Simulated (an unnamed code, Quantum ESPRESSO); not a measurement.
# CsGeBr3 (Pm-3m): zone-centre phonons

Aim: the zone-centre modes of CsGeBr3 (Pm-3m).

Program: Quantum ESPRESSO 8.0 development, patched. Level of theory: DFT LDA, scalar-relativistic, plane waves, PseudoDojo norm-conserving pseudopotentials. Results are calculated unless marked as measured.

**1. Set-up**

It takes space group Pm-3m (No. 221, cubic). Conventional cell: a = 5.533 Å, b = 5.533 Å, c = 5.533 Å, α = 90.00°, β = 90.00°, γ = 90.00°. Nearest to Cs lie 12 Br at 3.91 Å. Nearest to Ge lie 6 Br at 2.77 Å. Nearest to Br lie 2 Ge at 2.77 Å and 4 Cs at 3.91 Å. Farther neighbours and most contacts between anions are not listed.

Coordinates:

```
Cs Ge Br
1.0
     5.53333    0.00000    0.00000
     0.00000    5.53333    0.00000
     0.00000    0.00000    5.53333
Cs Ge Br
1 1 3
Direct
  0.00000 0.00000 0.00000
  0.50000 0.50000 0.50000
  0.50000 0.50000 0.00000
  0.50000 0.00000 0.50000
  0.00000 0.50000 0.50000
```

**2. A first look**

Before anything dear is run, a loose run with smearing shows whether this is a metal and how far the cell is from rest.

probe.in

```
 &control
    calculation='scf',
    prefix='x',
    outdir='./tmp',
    pseudo_dir='./pseudo',
    tprnfor=.true.,
    tstress=.true.,
    verbosity='high',
 /
 &system
    ibrav=1,
    celldm(1)=10.45647285,
    nat=5,
    ntyp=3,
    ecutwfc=70.0,
    occupations='smearing',
    smearing='gaussian',
    degauss=0.01,
 /
 &electrons
    conv_thr=1.0d-07,
    mixing_beta=0.7,
    electron_maxstep=100,
 /
ATOMIC_SPECIES
 Cs    132.9055  Cs.upf
 Ge     72.6300  Ge.upf
 Br     79.9040  Br.upf
ATOMIC_POSITIONS crystal
 Cs     0.000000000   0.000000000   0.000000000
 Ge     0.500000000   0.500000000   0.500000000
 Br     0.500000000   0.500000000   0.000000000
 Br     0.500000000   0.000000000   0.500000000
 Br     0.000000000   0.500000000   0.500000000
K_POINTS automatic
 4 4 4 0 0 0
```

Started as:

```sh
OMP_NUM_THREADS=1 mpirun -n 8 pw.x -nk 8 -in probe.in > probe.out
```

Log:

```text
[banners, grids, parts of the stress and lines that vanish by symmetry left out]
Program PWSCF v.8.0dev
     bravais-lattice index     =            1
     lattice parameter (alat)  =      10.4565  a.u.
[...]
kinetic-energy cutoff     =      70.0000  Ry
     charge density cutoff     =     280.0000  Ry
     scf convergence threshold =      1.0E-07
[...]
Exchange-correlation= SLA-PW-NOGX-NOGC
                           (   1   4   0   0   0   0   0)
[...]
48 Sym. Ops., with inversion, found
[...]
(     0          1          0      )
                  (     0          0          1      )
[...]
(  0.0000000  1.0000000  0.0000000 )
                  (  0.0000000  0.0000000  1.0000000 )
[...]
(     0         -1          0      )
                  (     0          0          1      )
[...]
( -1.0000000  0.0000000  0.0000000 )
                  (  0.0000000  1.0000000  0.0000000 )
[...]
number of k points=    10  Gaussian smearing, width (Ry)=  0.0100
[...]
End of self-consistent calculation
[...]
the Fermi energy is     4.7765 ev
!    total energy              =    -320.44446439 Ry
[...]
convergence has been achieved in   7 iterations
[...]
atom    1 type  1   force =     0.00000000    0.00000000    0.00000000
     atom    2 type  2   force =     0.00000000    0.00000000    0.00000000
     atom    3 type  3   force =     0.00000000    0.00000000    0.00000000
     atom    4 type  3   force =     0.00000000    0.00000000    0.00000000
     atom    5 type  3   force =     0.00000000    0.00000000    0.00000000
[...]
Total force =     0.000000     Total SCF correction =     0.000000
[...]
total   stress  (Ry/bohr**3)                   (kbar)     P=      -21.61
[...]
XML data file, charge density, pseudopotentials, collected wavefunctions

   JOB DONE.
```

It took 11 s on 8 MPI ranks of Arm Neoverse V2, shared host.

This step gave:

| Quantity | Value |
| --- | --- |
| volume per atom | 33.88 Å³ |
| pressure | -2.161 GPa |
| gap on the k-mesh | 0.5286 eV |

A gap of 0.53 eV opens on this mesh, so the crystal is taken as an insulator; the start stands at -2.2 GPa.

**3. Relaxation**

Frequencies change by per cents with a per cent of volume, so the structure is first brought to rest at this level of theory.

relax.in

```
 &control
    calculation='vc-relax',
    prefix='x',
    outdir='./tmp',
    pseudo_dir='./pseudo',
    tprnfor=.true.,
    tstress=.true.,
    forc_conv_thr=2.0d-05,
    etot_conv_thr=1.0d-07,
    nstep=40,
 /
 &system
    ibrav=1,
    celldm(1)=10.45647285,
    nat=5,
    ntyp=3,
    ecutwfc=70.0,
    occupations='fixed',
    nbnd=24,
 /
 &electrons
    conv_thr=1.0d-11,
    mixing_beta=0.7,
    electron_maxstep=100,
 /
 &ions
 /
 &cell
    press_conv_thr=0.2,
 /
ATOMIC_SPECIES
 Cs    132.9055  Cs.upf
 Ge     72.6300  Ge.upf
 Br     79.9040  Br.upf
ATOMIC_POSITIONS crystal
 Cs     0.000000000   0.000000000   0.000000000
 Ge     0.500000000   0.500000000   0.500000000
 Br     0.500000000   0.500000000   0.000000000
 Br     0.500000000   0.000000000   0.500000000
 Br     0.000000000   0.500000000   0.500000000
K_POINTS automatic
 6 6 6 0 0 0
```

Started as:

```sh
OMP_NUM_THREADS=1 mpirun -n 8 pw.x -nk 8 -in relax.in > relax.out
```

Log:

```text
[banners, grids, parts of the stress and lines that vanish by symmetry left out]
[banner, memory and clock lines left out]
Program PWSCF v.8.0dev

[...]
kinetic-energy cutoff     =      70.0000  Ry
     charge density cutoff     =     280.0000  Ry
     scf convergence threshold =      1.0E-11
[...]
energy convergence thresh.=      1.0E-07
     force convergence thresh. =      2.0E-05
     press convergence thresh. =      2.0E-01
     Exchange-correlation= SLA-PW-NOGX-NOGC
                           (   1   4   0   0   0   0   0)
[...]
48 Sym. Ops., with inversion, found
[...]
number of k points=    20
[...]
c_bands: 1 eigenvalues not converged on the other pools
[...]
c_bands: 1 eigenvalues not converged on the other pools
[...]
End of self-consistent calculation
[...]
highest occupied, lowest unoccupied level (ev):     4.5309    5.0727
!    total energy              =    -320.44891023 Ry
[...]
convergence has been achieved in  11 iterations
[...]
atom    1 type  1   force =     0.00000000    0.00000000    0.00000000
     atom    2 type  2   force =     0.00000000    0.00000000    0.00000000
     atom    3 type  3   force =     0.00000000    0.00000000    0.00000000
     atom    4 type  3   force =     0.00000000    0.00000000    0.00000000
     atom    5 type  3   force =     0.00000000    0.00000000    0.00000000
     Total force =     0.000000     Total SCF correction =     0.000000
[...]
total   stress  (Ry/bohr**3)                   (kbar)     P=      -23.68
[...]
number of bfgs steps    =   0
[...]
CELL_PARAMETERS (alat= 10.45647285)
[...]
ATOMIC_POSITIONS (crystal)
Cs               0.0000000000        0.0000000000        0.0000000000
Ge               0.5000000000        0.5000000000        0.5000000000
Br               0.5000000000        0.5000000000        0.0000000000
Br               0.5000000000        0.0000000000        0.5000000000
[...]
New effective cutoffs (rho, wfc):  281.73   70.56
[...]
End of self-consistent calculation
[...]
highest occupied, lowest unoccupied level (ev):     4.7220    5.2075
!    total energy              =    -320.45097920 Ry
[...]
convergence has been achieved in   7 iterations
[...]
atom    1 type  1   force =     0.00000000    0.00000000    0.00000000
     atom    2 type  2   force =     0.00000000    0.00000000    0.00000000
     atom    3 type  3   force =     0.00000000    0.00000000    0.00000000
     atom    4 type  3   force =     0.00000000    0.00000000    0.00000000
     atom    5 type  3   force =     0.00000000    0.00000000    0.00000000
     Total force =     0.000000     Total SCF correction =     0.000000
[...]
total   stress  (Ry/bohr**3)                   (kbar)     P=      -20.57
[...]
number of bfgs steps    =   1
[...]
WARNING: bfgs curvature condition failed, Theta= 0.928
[...]
CELL_PARAMETERS (alat= 10.45647285)
[...]
ATOMIC_POSITIONS (crystal)
[...]
New effective cutoffs (rho, wfc):  285.18   71.43
[...]
End of self-consistent calculation
[...]
highest occupied, lowest unoccupied level (ev):     5.0158    5.4135
!    total energy              =    -320.45350037 Ry
[...]
convergence has been achieved in   9 iterations
[...]
atom    1 type  1   force =     0.00000000    0.00000000    0.00000000
[...]
total   stress  (Ry/bohr**3)                   (kbar)     P=       -7.82
[...]
number of bfgs steps    =   3
[...]
CELL_PARAMETERS (alat= 10.45647285)
[...]
ATOMIC_POSITIONS (crystal)
[...]
New effective cutoffs (rho, wfc):  295.67   74.06
[...]
End of self-consistent calculation
[...]
highest occupied, lowest unoccupied level (ev):     5.9293    6.0465
!    total energy              =    -320.45664749 Ry
[...]
convergence has been achieved in  10 iterations
[...]
Total force =     0.000000     Total SCF correction =     0.000000
[...]
total   stress  (Ry/bohr**3)                   (kbar)     P=        0.53
[...]
number of bfgs steps    =   4
[...]
CELL_PARAMETERS (alat= 10.45647285)
[...]
ATOMIC_POSITIONS (crystal)
[...]
New effective cutoffs (rho, wfc):  295.34   73.97
[...]
End of self-consistent calculation
[...]
highest occupied, lowest unoccupied level (ev):     5.9004    6.0266
!    total energy              =    -320.45665051 Ry
[...]
convergence has been achieved in   7 iterations
[...]
Total force =     0.000000     Total SCF correction =     0.000000
[...]
total   stress  (Ry/bohr**3)                   (kbar)     P=       -0.02
[...]
number of bfgs steps    =   5
[...]
CELL_PARAMETERS (alat= 10.45647285)
[...]
ATOMIC_POSITIONS (crystal)
[...]
New effective cutoffs (rho, wfc):  295.35   73.98
[...]
End of self-consistent calculation
[...]
highest occupied, lowest unoccupied level (ev):     5.9013    6.0273
!    total energy              =    -320.45665051 Ry
[...]
convergence has been achieved in   5 iterations
[...]
atom    3 type  3   force =     0.00000000    0.00000000    0.00000000
     atom    4 type  3   force =     0.00000000    0.00000000    0.00000000
     atom    5 type  3   force =     0.00000000    0.00000000    0.00000000
     Total force =     0.000000     Total SCF correction =     0.000000
[...]
total   stress  (Ry/bohr**3)                   (kbar)     P=        0.00
[...]
bfgs converged in   7 scf cycles and   6 bfgs steps
[...]
End of BFGS Geometry Optimization
     Final enthalpy           =    -320.4566505124 Ry
     File ./tmp/x.bfgs deleted, as requested
[...]
CELL_PARAMETERS (alat= 10.45647285)
[...]
ATOMIC_POSITIONS (crystal)
[...]
Br               0.5000000000        0.0000000000        0.5000000000
Br               0.0000000000        0.5000000000        0.5000000000
[...]
Final scf calculation at the relaxed structure.
[...]
kinetic-energy cutoff     =      70.0000  Ry
     charge density cutoff     =     280.0000  Ry
     scf convergence threshold =      1.0E-13
[...]
press convergence thresh. =      2.0E-01
     Exchange-correlation= SLA-PW-NOGX-NOGC
                           (   1   4   0   0   0   0   0)
[...]
48 Sym. Ops., with inversion, found
[...]
number of k points=    20
[...]
End of self-consistent calculation
[...]
highest occupied, lowest unoccupied level (ev):     5.9013    6.0272
!    total energy              =    -320.45579320 Ry
[...]
convergence has been achieved in  13 iterations
[...]
atom    1 type  1   force =     0.00000000    0.00000000    0.00000000
     atom    2 type  2   force =     0.00000000    0.00000000    0.00000000
     atom    3 type  3   force =     0.00000000    0.00000000    0.00000000
     atom    4 type  3   force =     0.00000000    0.00000000    0.00000000
     atom    5 type  3   force =     0.00000000    0.00000000    0.00000000
     Total force =     0.000000     Total SCF correction =     0.000000
[...]
total   stress  (Ry/bohr**3)                   (kbar)     P=       -2.31
[...]
XML data file, charge density, pseudopotentials, collected wavefunctions
```

Wall time 2.2 min (8 MPI ranks); 17 min of CPU time.

The steps of the relaxation:

| step | energy less that of the first step (eV) | largest force (eV/Å) | pressure (GPa) | volume (Å³) |
| --- | --- | --- | --- | --- |
| 1 | 0.0000 | 0.0000 | -2.37 | 169.42 |
| 2 | -0.0282 | 0.0000 | -2.06 | 167.38 |
| 3 | -0.0625 | 0.0000 | -1.57 | 164.36 |
| 4 | -0.0955 | 0.0000 | -0.78 | 159.89 |
| 5 | -0.1053 | 0.0000 | 0.05 | 155.68 |
| 6 | -0.1053 | 0.0000 | 0.00 | 155.94 |
| 7 | -0.1053 | 0.0000 | 0.00 | 155.93 |
| 8 | -0.0936 | 0.0000 | -0.23 | 155.93 |

| conventional cell, symmetrised | before | after | change |
| --- | --- | --- | --- |
| a (Å) | 5.533 | 5.382 | -2.7 % |
| b (Å) | 5.533 | 5.382 | -2.7 % |
| c (Å) | 5.533 | 5.382 | -2.7 % |
| volume (Å³/atom) | 33.88 | 31.19 | -8.0 % |

The relaxed structure:

```
CELL_PARAMETERS angstrom
5.38246 0.00000 0.00000
0.00000 5.38246 0.00000
0.00000 0.00000 5.38246
ATOMIC_POSITIONS crystal
Cs 0.00000 0.00000 0.00000
Ge 0.50000 0.50000 0.50000
Br 0.50000 0.50000 0.00000
Br 0.50000 0.00000 0.50000
Br 0.00000 0.50000 0.50000
```

The last row of the table of steps is pw.x's closing run on a basis chosen anew for the final cell, so its energy can jump.

Read from the output:

```yaml
volume_per_atom: 31.19 Å³
pressure: -0.231 GPa
gap_on_the_k_mesh: 0.1259 eV
```

The volume changes by -8.0 % from the cell with which this run began.

**4. Ground state**

Perturbation theory inherits every error of the wavefunctions, so the threshold is set near the limit of the arithmetic. Occupations are smeared.

scf.in

```
 &control
    calculation='scf',
    prefix='x',
    outdir='./tmp',
    pseudo_dir='./pseudo',
    tprnfor=.true.,
    tstress=.true.,
 /
 &system
    ibrav=1,
    celldm(1)=10.1713815,
    nat=5,
    ntyp=3,
    ecutwfc=70.0,
    occupations='smearing',
    smearing='gaussian',
    degauss=0.003,
 /
 &electrons
    conv_thr=1.0d-12,
    mixing_beta=0.7,
    electron_maxstep=100,
 /
ATOMIC_SPECIES
 Cs    132.9055  Cs.upf
 Ge     72.6300  Ge.upf
 Br     79.9040  Br.upf
ATOMIC_POSITIONS crystal
 Cs     0.000000000   0.000000000   0.000000000
 Ge     0.500000000   0.500000000   0.500000000
 Br     0.500000000   0.500000000   0.000000000
 Br     0.500000000   0.000000000   0.500000000
 Br     0.000000000   0.500000000   0.500000000
K_POINTS automatic
 6 6 6 0 0 0
```

Started as:

```sh
OMP_NUM_THREADS=1 mpirun -n 8 pw.x -nk 8 -in scf.in > scf.out
```

Log:

```text
[banners, grids, parts of the stress and lines that vanish by symmetry left out]
[banner, memory and clock lines left out]
Program PWSCF v.8.0dev

[...]
kinetic-energy cutoff     =      70.0000  Ry
     charge density cutoff     =     280.0000  Ry
     scf convergence threshold =      1.0E-12
[...]
Exchange-correlation= SLA-PW-NOGX-NOGC
                           (   1   4   0   0   0   0   0)
[...]
48 Sym. Ops., with inversion, found
[...]
number of k points=    20  Gaussian smearing, width (Ry)=  0.0030
[...]
c_bands:  1 eigenvalues not converged
     c_bands: 1 eigenvalues not converged on the other pools
[...]
c_bands: 1 eigenvalues not converged on the other pools
[...]
End of self-consistent calculation
[...]
the Fermi energy is     5.9580 ev
!    total energy              =    -320.45579355 Ry
[...]
convergence has been achieved in  11 iterations
[...]
atom    1 type  1   force =     0.00000000    0.00000000    0.00000000
     atom    2 type  2   force =     0.00000000    0.00000000    0.00000000
     atom    3 type  3   force =     0.00000000    0.00000000    0.00000000
     atom    4 type  3   force =     0.00000000    0.00000000    0.00000000
     atom    5 type  3   force =     0.00000000    0.00000000    0.00000000
     Total force =     0.000000     Total SCF correction =     0.000000
[...]
total   stress  (Ry/bohr**3)                   (kbar)     P=       -2.32
[...]
XML data file, charge density, pseudopotentials, collected wavefunctions
```

The job ended after 24 s (8 MPI ranks; 3.1 min of CPU time).

Read from the output:

```
pressure          : -0.2320 GPa
gap on the k-mesh : 0.1260 eV
```

The cell stands at -0.23 GPa, close enough for stiff modes, while soft ones can move.

(Part 1 of 3 ends here.)

[Host names and launcher messages were left out of these logs when they were recorded.]

[Logs are printed without paths, hosts, clocks, repeated set-up lines and the standing remarks that a program may print on its own settings, such as how far it seeks lower states.]

[Hosts, paths, dates, database ids (printed as entryN), source tags and the programs' standing remarks are cut or masked in the printed files.]
